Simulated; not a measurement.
# Ti2CS2 MXene bilayer (AB) in a perpendicular field, part 2 of 2

What dipole does a perpendicular field induce in the Ti2CS2 MXene bilayer (AB)? A positive field points along +c.

Plane-wave DFT, PBE-D3(BJ), built-in PAW (set soft_1); PAW set soft_1 (the session's first sound run).

So far. Step 7 (Single point, field -0.2 V/Å): The dipole is -0.156 e·Å. Step 8 (Atoms held, field 0.35 V/Å): The dipole is 0.272 e·Å.

## Step 9: Response, atoms held (continued)

Electrons, planar mean, per unit field. Induced electron density against z:

```
z (Å)  induced electron density (e/Å³ per V/Å)
  4.5                                   3.0e-6
  5.0                                   1.0e-5
  5.5                                   3.5e-5
  6.0                                   1.1e-4
  6.5                                   3.4e-4
  7.0                                   9.4e-4
  7.5                                  0.00228
  8.0                                  0.00376
  8.5                                  0.00230
  9.0                                   8.9e-4
  9.5                                   7.2e-4
 10.0                                  -6.4e-4
 10.5                                  -1.5e-4
 11.0                                   1.3e-4
 11.5                                   1.7e-4
 12.0                                   2.1e-4
 12.5                                  -8.4e-5
 13.0                                  -1.1e-4
 13.5                                   8.0e-5
 14.0                                  -1.5e-5
 14.5                                   9.8e-5
 15.0                                  -2.2e-5
 15.5                                  -6.4e-5
 16.0                                  -1.5e-5
 16.5                                   4.0e-5
 17.0                                   6.7e-5
 17.5                                  -5.3e-5
 18.0                                  -4.1e-5
 18.5                                  -1.1e-5
 19.0                                  -5.2e-5
 19.5                                   1.3e-4
 20.0                                  -2.0e-6
 20.5                                  -2.8e-4
 21.0                                  -2.1e-4
 21.5                                  -1.9e-5
 22.0                                   6.2e-4
 22.5                                   6.3e-5
 23.0                                 -0.00106
 23.5                                 -0.00103
 24.0                                 -0.00342
 24.5                                 -0.00326
 25.0                                 -0.00158
 25.5                                  -6.0e-4
 26.0                                  -2.1e-4
 26.5                                  -6.7e-5
 27.0                                  -2.0e-5
 27.5                                  -5.9e-6
 28.0                                  -1.7e-6
```

By hand: between -0.1 and 0.1 V/Å the dipole changes by 0.1555 e·Å, a slope of 0.7776 e·Å²/V. A perfect conductor of thickness t has p = ε₀AEt, so t = 180.95 × 0.7776 / 8.656 = 16.26 Å (e/ε₀ = 180.95 V·Å, A in Å²).

The induced dipole is that of a conductor 16.26 Å thick.

## Step 10: A changed input

This step: plane-wave DFT, PBE-D3(BJ), built-in PAW (set soft_1).

A run with a changed input: it repeats the earlier run at 0.1 V/Å with kpoints.mp_grid.grid from [18, 18, 1] to [27, 27, 1] and basis.ecutwfc to 300 eV.

input.yaml

```yaml
crystal:
  lattice:
    - [3.1614134501, 0.0, 0.0]
    - [-1.5807067251, 2.7378643597, 0.0]
    - [0.0, 0.0, 32.2766678506]
  atoms:
    - { symbol: S, position: [0.3333333333, 0.6666666667, 0.2788391925] }
    - { symbol: Ti, position: [0.6666666667, 0.3333333333, 0.3268768319] }
    - { symbol: C, position: [0.0, 0.0, 0.3642067049] }
    - { symbol: Ti, position: [0.3333333333, 0.6666666667, 0.401734744] }
    - { symbol: S, position: [0.6666666667, 0.3333333333, 0.4493756018] }
    - { symbol: S, position: [0.6666666667, 0.3333333333, 0.5506243982] }
    - { symbol: Ti, position: [0.0, 0.0, 0.598265256] }
    - { symbol: C, position: [0.3333333333, 0.6666666667, 0.6357932951] }
    - { symbol: Ti, position: [0.6666666667, 0.3333333333, 0.6731231681] }
    - { symbol: S, position: [0.0, 0.0, 0.7211608075] }
kpoints:
  mp_grid: { grid: [27, 27, 1] }
  band_path:
    path: [[0, 0, 0], [0.5, 0, 0], [0.33333333, 0.33333333, 0], [0, 0, 0]]
    npoints: 16
hamiltonian:
  xc: pbe
  dispersion: d3bj
  pseudopotentials: { kind: paw, paw: { folder: soft_1 } }
scf:
  occupations: { method: fermi_dirac, width: 0.02585 }
  convergence: { dr2_threshold: 1.0e-10 }
efield:
  axis: 3
  dipole_correction: true
  ramp_position: 0.9535
  ramp_width: 0.0929
  amplitude: 0.1
output:
  write_potential: true
  write_density: true
  volumetric_format: npy
basis:
  ecutwfc: "300 eV"
```

Run with:

```
> dft run input.yaml --threads 4 --pin off --max-ram 6144MiB --backend cpu --events-out ev --progress --plain --runs-dir out
```

Wall time 30 s (4 threads of Intel Xeon Platinum 8375C at 2.90GHz (Ice Lake), shared host); peak memory 0.93 GiB; 2 min of CPU time.

```csv
quantity,this run,earlier run,difference
dipole along the normal (e·Å),0.07776,0.07776,-5.0e-6
```

The dipole moves by under 0.5 % or 5e-5 e·Å.

The change did no harm here.

## Step 11: Varying the input: efield.amplitude = 0.02

Another changed input: it repeats the earlier run at 0.1 V/Å with efield.amplitude from 0.1 to 0.02.

input.yaml, as its differences from that of step 10:

```diff
@@ -17,3 +17,3 @@
 kpoints:
-  mp_grid: { grid: [27, 27, 1] }
+  mp_grid: { grid: [18, 18, 1] }
   band_path:
@@ -33,3 +33,3 @@
   ramp_width: 0.0929
-  amplitude: 0.1
+  amplitude: 0.02
 output:
@@ -38,3 +38 @@
   volumetric_format: npy
-basis:
-  ecutwfc: "300 eV"
```

Run time: 25 s. Hardware: 4 threads; peak memory 0.95 GiB; 97 s of CPU time.

Numbers from this step:

| Property | Result |
| --- | --- |
| energy at zero smearing | -14123.0108 eV |
| dipole along the normal | 0.01555 e·Å |

Electronic bands along the path, in eV, zero at the Fermi level:

| point | band 37 | band 38 | band 39 | band 40 | band 41 | band 42 | band 43 | band 44 |
| --- | --- | --- | --- | --- | --- | --- | --- | --- |
| Γ | 0.89 | 0.89 | 0.89 | 0.89 | 0.96 | 1.20 | 1.20 | 1.25 |
| halfway | -1.01 | -0.65 | -0.36 | -0.33 | 0.11 | 0.23 | 1.87 | 1.88 |
| M | -1.28 | -1.20 | -0.55 | -0.40 | -0.36 | -0.34 | 2.09 | 2.10 |
| halfway | -2.07 | -1.86 | -1.70 | -1.38 | 0.81 | 0.90 | 2.47 | 2.49 |
| K | -2.22 | -2.11 | -2.11 | -1.71 | 1.96 | 1.96 | 2.14 | 2.19 |
| halfway | -1.31 | -1.16 | -1.07 | -0.89 | 1.04 | 1.17 | 1.17 | 1.28 |
| Γ | 0.89 | 0.89 | 0.89 | 0.89 | 0.96 | 1.20 | 1.20 | 1.25 |

```csv
quantity,this run,earlier run,difference
dipole along the normal (e·Å),0.01555,0.07776,-0.062
```

The applied field differs, and the slope found earlier predicts a dipole of 0.0156 e·Å; this run gives 0.0156 e·Å, in line with it.

## Step 12: Outcome

| Property | Result |
| --- | --- |
| gap without field | none |
| work function, upper face | 6.13 eV |
| equivalent conductor thickness, atoms held | 16.3 Å |

In words: The induced dipole equals that of a perfect conductor 16.26 Å thick, while the outer atoms lie 14.28 Å apart. There is no gap over 0.03 eV, with or without the field. The main runs have no spin polarisation; a magnetic state could lie lower and would change these results. The MXene's terminations sit over the metal atoms of its far layer; the site over carbon or nitrogen, which some compounds prefer, was not run.

[Logs are printed without paths, hosts, clocks, repeated set-up lines and the standing remarks that a program may print on its own settings, such as how far it seeks lower states.]

[Hosts, paths, dates, database ids (printed as entryN), source tags and the programs' standing remarks are cut or masked in the printed files.]

[Maps of the electrostatic potential energy from the program leave out the sawtooth potential of an applied field or a dipole correction, so their vacuum need not be flat; planar profiles and work functions include it.]
